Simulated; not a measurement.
# Thickness series of a Mo/SiC/Mo junction, part 3 of 3

Aim: the conductance of Mo/SiC/Mo junctions as the barrier thickens. Both electrodes are Mo bcc(001); the barrier is SiC zinc blende(001) (C and C faces). In the first transport cell, after relaxation, the nearest pair of electrode and barrier is Mo–C at 2.11 Å, at a slant, at the lower face and Mo–C at 2.13 Å, at a slant, at the upper one. All share a net of side 3.097 Å, which strains the lower electrode by -1.7 % and the barrier by +0.0 %, against typed lattice constants near PBE's. The first steps treat the bulk electrodes alone.

PBE DFT, plane waves, PAW files (the session's first sound run).

So far, transmission at the Fermi level (a spin, zone mean): step 4 (transmission over a wide range of energy) 0.00324; step 5 (conductance on a fine mesh, atomic planes in the barrier 5, gap between the …) 0.0672; step 6 (conductance on a fine mesh, atomic planes in the barrier 7, gap between the …) 0.0148; step 7 (conductance, 31 atoms) 0.00426; step 8 (conductance, atomic planes in the barrier 11, gap between the electrodes 13.87 Å) 0.00102.

### 11. Conductance, atomic planes in the barrier 19, gap between the electrodes 22.62 Å

System of this step: Mo/SiC/Mo. The cell holds 41 atoms: 22 Mo, 10 C and 9 Si. Cell: a = 3.097 Å, b = 3.097 Å, c = 68.791 Å, α = 90.0°, β = 90.0°, γ = 90.0°. Regions: left electrode, 11 atoms (11 Mo); barrier, 19 atoms (10 C and 9 Si); right electrode, 11 atoms (11 Mo). Vacuum lies along c.

input.yaml reads:

```yaml
crystal:
  lattice:
    - [3.097, 0.0, 0.0]
    - [0.0, 3.097, 0.0]
    - [0.0, 0.0, 68.7906293649]
  atoms:
    - { symbol: Mo, position: [0.0, 0.0, 0.1017580456] }
    - { symbol: Mo, position: [0.5, 0.5, 0.1250623726] }
    - { symbol: Mo, position: [0.0, 0.0, 0.1483666997] }
    - { symbol: Mo, position: [0.5, 0.5, 0.1716710267] }
    - { symbol: Mo, position: [0.0, 0.0, 0.1949753538] }
    - { symbol: Mo, position: [0.5, 0.5, 0.2182796808] }
    - { symbol: Mo, position: [0.0, 0.0, 0.2415840079] }
    - { symbol: Mo, position: [0.5, 0.5, 0.2648883349] }
[... 29 atom lines left out ...]
    - { symbol: Mo, position: [0.0, 0.0, 0.8283289733] }
    - { symbol: Mo, position: [0.5, 0.5, 0.8516333003] }
    - { symbol: Mo, position: [0.0, 0.0, 0.8749376274] }
    - { symbol: Mo, position: [0.5, 0.5, 0.8982419544] }
kpoints:
  mp_grid: { grid: [10, 10, 1] }
scf:
  occupations: { method: fermi_dirac, width: 0.1 }
  max_iter: 150
hamiltonian:
  xc: pbe
output:
  transmission:
    kmesh: [26, 26]
    e_range: [-0.26, 0.27]
    de: 0.0375
    leads: [[4, 5], [35, 36]]
```

Command:

```bash
$ dft run input.yaml --threads 4 --pin off --max-ram 12288MiB --backend cpu --events-out ev --progress --plain --runs-dir out
```

Run time: 12 min. Hardware: 4 threads of Arm Neoverse V2, shared host; peak memory 5.4 GiB.

One spin. Transmission, zone mean against energy, zero at the Fermi level:

```csv
energy (eV),"transmission, zone mean"
-0.260,1.0e-5
-0.223,9.0e-6
-0.185,8.4e-6
-0.147,8.0e-6
-0.110,8.6e-6
-0.072,8.2e-6
-0.035,8.6e-6
0.003,9.2e-6
0.040,1.0e-5
0.077,1.1e-5
0.115,1.3e-5
0.152,1.6e-5
0.190,1.8e-5
0.228,2.1e-5
0.265,2.7e-5
```

G = 7.6e9 S/m² (1/G = 132 Ω µm²), 0.11 times the step before of this kind. Apart from band edges and resonances, the largest error estimate is 48 %, from the mesh across the current. For edges and narrow resonances that could lie between the energies solved the program puts 152 %, while dropping every other energy moves G by 0.2 %. In the worse lead the potential repeats within 51 meV, which the program flags as too much for a lead, so G carries that doubt.

### 12. Conductance, atomic planes in the barrier 21, gap between the electrodes 24.81 Å

System of this step: Mo/SiC/Mo. The cell holds 43 atoms: 22 Mo, 11 C and 10 Si. Its edges and angles: a = 3.097 Å, b = 3.097 Å, c = 70.979 Å, α = 90.0°, β = 90.0°, γ = 90.0°. Regions: left electrode, 11 atoms (11 Mo); barrier, 21 atoms (11 C and 10 Si); right electrode, 11 atoms (11 Mo). Vacuum lies along c.

input.yaml reads:

```yaml
crystal:
  lattice:
    - [3.097, 0.0, 0.0]
    - [0.0, 3.097, 0.0]
    - [0.0, 0.0, 70.9791369488]
  atoms:
    - { symbol: Mo, position: [0.0, 0.0, 0.0986205285] }
    - { symbol: Mo, position: [0.5, 0.5, 0.1212063107] }
    - { symbol: Mo, position: [0.0, 0.0, 0.1437920928] }
    - { symbol: Mo, position: [0.5, 0.5, 0.166377875] }
    - { symbol: Mo, position: [0.0, 0.0, 0.1889636571] }
    - { symbol: Mo, position: [0.5, 0.5, 0.2115494393] }
    - { symbol: Mo, position: [0.0, 0.0, 0.2341352214] }
    - { symbol: Mo, position: [0.5, 0.5, 0.2567210036] }
[... 31 atom lines left out ...]
    - { symbol: Mo, position: [0.5, 0.5, 0.833622125] }
    - { symbol: Mo, position: [0.0, 0.0, 0.8562079072] }
    - { symbol: Mo, position: [0.5, 0.5, 0.8787936893] }
    - { symbol: Mo, position: [0.0, 0.0, 0.9013794715] }
kpoints:
  mp_grid: { grid: [10, 10, 1] }
scf:
  occupations: { method: fermi_dirac, width: 0.1 }
  max_iter: 150
hamiltonian:
  xc: pbe
output:
  transmission:
    kmesh: [26, 26]
    e_range: [-0.26, 0.27]
    de: 0.0375
    leads: [[4, 5], [37, 38]]
```

It took 12 min on 4 threads; peak memory 5.7 GiB.

One spin. The transmission, zone mean by energy, zero at the Fermi level:

```
energy (eV)  transmission, zone mean
     -0.260                   3.2e-6
     -0.223                   2.9e-6
     -0.185                   2.8e-6
     -0.147                   2.7e-6
     -0.110                   2.9e-6
     -0.072                   3.0e-6
     -0.035                   3.3e-6
      0.003                   3.6e-6
      0.040                   4.0e-6
      0.077                   4.7e-6
      0.115                   5.8e-6
      0.152                   7.3e-6
      0.190                   8.9e-6
      0.228                   1.1e-5
      0.265                   1.5e-5
```

G = 2.9e9 S/m² (1/G = 339 Ω µm²), 0.39 times the step before of this kind. The largest error estimate is 73 %, from the mesh across the current. In the worse lead the potential repeats within 51 meV, which the program flags as too much for a lead, so G carries that doubt.

### 13. Comparing the runs

Times are for 4 threads of Arm Neoverse V2, shared host. Results by setting:

| no. | gap between the electrodes (Å) | junction conductance (S/m²) | resistance-area product beyond the leads (Ω um²) | time | memory (GiB) |
| --- | --- | --- | --- | --- | --- |
| 1 | 7.3 | 5.54e13 | 0.01726 | 7.2 min | 3.7 |
| 2 | 9.49 | 1.27e13 | 0.07824 | 7.6 min | 4.0 |
| 3 | 11.68 | 3.48e12 | 0.2865 | 8.3 min | 4.2 |
| 4 | 13.87 | 8.72e11 | 1.145 | 9 min | 4.4 |
| 5 | 16.06 | 2.59e11 | 3.857 | 9.9 min | 4.6 |
| 6 | 18.25 | 6.99e10 | 14.30 | 9.9 min | 4.9 |
| 7 | 22.62 | 7.58e9 | 131.9 | 12 min | 5.4 |
| 8 | 24.81 | 2.95e9 | 339.2 | 12 min | 5.7 |

The runs together. Table of transmission, zone mean by energy, zero at the Fermi level:

```csv
energy (eV),7.3,9.49,13.87,16.06,22.62,24.81
-0.260,0.0861,0.0214,0.00155,4.0e-4,1.0e-5,3.2e-6
-0.223,0.0812,0.0198,0.00147,3.7e-4,9.0e-6,2.9e-6
-0.185,0.0806,0.0210,0.00155,3.7e-4,8.4e-6,2.8e-6
-0.147,0.0701,0.0170,0.00132,3.6e-4,8.0e-6,2.7e-6
-0.110,0.0701,0.0180,0.00147,4.3e-4,8.6e-6,2.9e-6
-0.072,0.0684,0.0176,0.00122,3.5e-4,8.2e-6,3.0e-6
-0.035,0.0656,0.0181,0.00120,3.4e-4,8.6e-6,3.3e-6
0.003,0.0672,0.0148,0.00102,3.1e-4,9.2e-6,3.6e-6
0.040,0.0713,0.0144,9.8e-4,3.0e-4,1.0e-5,4.0e-6
0.077,0.0753,0.0162,0.00101,3.2e-4,1.1e-5,4.7e-6
0.115,0.0807,0.0185,0.00110,3.6e-4,1.3e-5,5.8e-6
0.152,0.0825,0.0215,0.00153,4.8e-4,1.6e-5,7.3e-6
0.190,0.0876,0.0204,0.00137,4.3e-4,1.8e-5,8.9e-6
0.228,0.0899,0.0190,0.00133,4.4e-4,2.1e-5,1.1e-5
0.265,0.108,0.0206,0.00150,4.9e-4,2.7e-5,1.5e-5
```

### 14. Decay with thickness

This step: Fit of the logarithm of the conductance against the barrier's thickness, from PBE DFT, plane waves, PAW files.

No new run: the logarithm is fitted against the thickness.

Numbers from this step:

| Property | Result |
| --- | --- |
| decay constant of the conductance | 0.56 Å⁻¹ |
| r.m.s. misfit of ln G | 0.19 |

From the end points alone, β = ln(5.54e+13 / 2.95e+09) / 17.51 Å = 9.84 / 17.51 Å = 0.56 Å⁻¹. One end point carries an error estimate of 73 %; a factor of 1.7 on it would move β by 0.03 Å⁻¹.

### 15. The same cell, other settings, 31 atoms

This step: PBE DFT, plane waves, PAW files; ballistic transmission by layer matching between semi-infinite leads; changed: output.transmission.e_range = [-80, 80], output.transmission.de = 5.

System of this step: Mo/SiC/Mo. The cell holds 31 atoms: 22 Mo, 5 C and 4 Si. Its edges and angles: a = 3.097 Å, b = 3.097 Å, c = 57.848 Å, α = 90.0°, β = 90.0°, γ = 90.0°. Regions: left electrode, 11 atoms (11 Mo); barrier, 9 atoms (5 C and 4 Si); right electrode, 11 atoms (11 Mo). Vacuum lies along c.

This run repeats an earlier one, its twin (the spectrum run, 9 atomic planes between the electrodes), with two settings changed (output.transmission.e_range, output.transmission.de; files written aside). The setting was drawn as a possible misstep, on purpose. Where the input is shown as a difference, that is against the step before, not the twin.

input.yaml reads:

```yaml
crystal:
  lattice:
    - [3.097, 0.0, 0.0]
    - [0.0, 3.097, 0.0]
    - [0.0, 0.0, 57.8480914454]
  atoms:
    - { symbol: Mo, position: [0.0, 0.0, 0.1210065851] }
    - { symbol: Mo, position: [0.5, 0.5, 0.1487191558] }
    - { symbol: Mo, position: [0.0, 0.0, 0.1764317265] }
    - { symbol: Mo, position: [0.5, 0.5, 0.2041442972] }
    - { symbol: Mo, position: [0.0, 0.0, 0.2318568679] }
    - { symbol: Mo, position: [0.5, 0.5, 0.2595694386] }
    - { symbol: Mo, position: [0.0, 0.0, 0.2872820093] }
    - { symbol: Mo, position: [0.5, 0.5, 0.31499458] }
[... 19 atom lines left out ...]
    - { symbol: Mo, position: [0.5, 0.5, 0.7958557028] }
    - { symbol: Mo, position: [0.0, 0.0, 0.8235682735] }
    - { symbol: Mo, position: [0.5, 0.5, 0.8512808442] }
    - { symbol: Mo, position: [0.0, 0.0, 0.8789934149] }
kpoints:
  mp_grid: { grid: [10, 10, 1] }
scf:
  occupations: { method: fermi_dirac, width: 0.1 }
  max_iter: 150
hamiltonian:
  xc: pbe
output:
  transmission:
    kmesh: [12, 12]
    e_range: [-80, 80]
    de: 5
    leads: [[4, 5], [25, 26]]
  dos: { projected: true, e_range: [-6, 5], de: 0.05 }
  write_potential: true
  write_density: true
  volumetric_format: npy
```

Wall time 0.04 s (4 threads); peak memory 0.076 GiB.

The program refused the input before any cycle.

The program's message: “Error: inconsistent input (output.transmission.e_range, basis.ecutwfc): energies over 52 eV from the Fermi level are not served at this cutoff: ask for nearer ones, or raise it”

The change that led to it: output.transmission.e_range = [-80, 80] and output.transmission.de = 5.

### 16. The same cell, other settings, 27 atoms

This step: PBE DFT, plane waves, PAW files; ballistic transmission by layer matching between semi-infinite leads; changed: output.transmission.e_range = [-3, 3], output.transmission.de = 0.1.

System of this step: Mo/SiC/Mo. The cell holds 27 atoms: 22 Mo, 3 C and 2 Si. Its edges and angles: a = 3.097 Å, b = 3.097 Å, c = 53.471 Å, α = 90.0°, β = 90.0°, γ = 90.0°. Regions: left electrode, 11 atoms (11 Mo); barrier, 5 atoms (3 C and 2 Si); right electrode, 11 atoms (11 Mo). Vacuum lies along c.

This run repeats an earlier one, its twin (the conductance run, 5 atomic planes between the electrodes), with two settings changed (output.transmission.e_range, output.transmission.de; files written aside). It is meant to test what the energy window and step decide. Where the input is shown as a difference, that is against the step before, not the twin.

input.yaml reads:

```yaml
crystal:
  lattice:
    - [3.097, 0.0, 0.0]
    - [0.0, 3.097, 0.0]
    - [0.0, 0.0, 53.4710762776]
  atoms:
    - { symbol: Mo, position: [0.0, 0.0, 0.1309118964] }
    - { symbol: Mo, position: [0.5, 0.5, 0.1608929523] }
    - { symbol: Mo, position: [0.0, 0.0, 0.1908740081] }
    - { symbol: Mo, position: [0.5, 0.5, 0.220855064] }
    - { symbol: Mo, position: [0.0, 0.0, 0.2508361198] }
    - { symbol: Mo, position: [0.5, 0.5, 0.2808171757] }
    - { symbol: Mo, position: [0.0, 0.0, 0.3107982315] }
    - { symbol: Mo, position: [0.5, 0.5, 0.3407792874] }
[... 15 atom lines left out ...]
    - { symbol: Mo, position: [0.5, 0.5, 0.779144936] }
    - { symbol: Mo, position: [0.0, 0.0, 0.8091259919] }
    - { symbol: Mo, position: [0.5, 0.5, 0.8391070477] }
    - { symbol: Mo, position: [0.0, 0.0, 0.8690881036] }
kpoints:
  mp_grid: { grid: [10, 10, 1] }
scf:
  occupations: { method: fermi_dirac, width: 0.1 }
  max_iter: 150
hamiltonian:
  xc: pbe
output:
  transmission:
    kmesh: [26, 26]
    e_range: [-3, 3]
    de: 0.1
    leads: [[4, 5], [21, 22]]
```

It took 4 min on 4 threads; peak memory 3.7 GiB.

The run was cut off at the time limit after its SCF cycle had converged; no result of it is taken.

The program's message: “Error: SIGTERM received: cancelled by the caller after 1559 completed steps of the transmission, in an analysis behind the self-consistent cycle: that cycle's result was reported, and what else the de …”

### 17. What came out

| Quantity | Value |
| --- | --- |
| 1/G at 7.3 Å gap | 0.0181 Ω um² |
| 1/G at 24.8 Å gap | 339 Ω um² |
| decay constant β | 0.56 Å⁻¹ |

What this shows: A fit of ln G against d gives β = 0.56 Å⁻¹, and step by step the slopes are 0.67, 0.59, 0.63, 0.55, 0.60, 0.51 and 0.43 Å⁻¹. They differ by more than a fifth, so the fit is an average; how much of this is a real bend and how much error of the runs wasn't traced. At the Fermi level the layers of the barrier in the wide-window run (9 planes) hold from 0.011 to 0.36 states an eV and atom. For band edges and narrow resonances between the energies solved the program's estimate reaches 152 %, so such features can't be ruled out. The program's largest other error estimate on these conductances is 73 %, from the mesh across the current, in the run that gave 2.9e9 S/m². In 8 of these 8 runs a lead's potential steps by more than 25 meV, which the program flags as too much. No spin-orbit coupling, phonons, disorder or image charges enter; the interfaces are ordered, one cell wide and lattice-matched by strain. Semilocal gaps are too small, which can bring a band edge of the barrier nearer to the Fermi level than it is.

[Logs are printed without paths, hosts, clocks, repeated set-up lines and the standing remarks that a program may print on its own settings, such as how far it seeks lower states.]

[Hosts, paths, dates, database ids (printed as entryN), source tags and the programs' standing remarks are cut or masked in the printed files.]
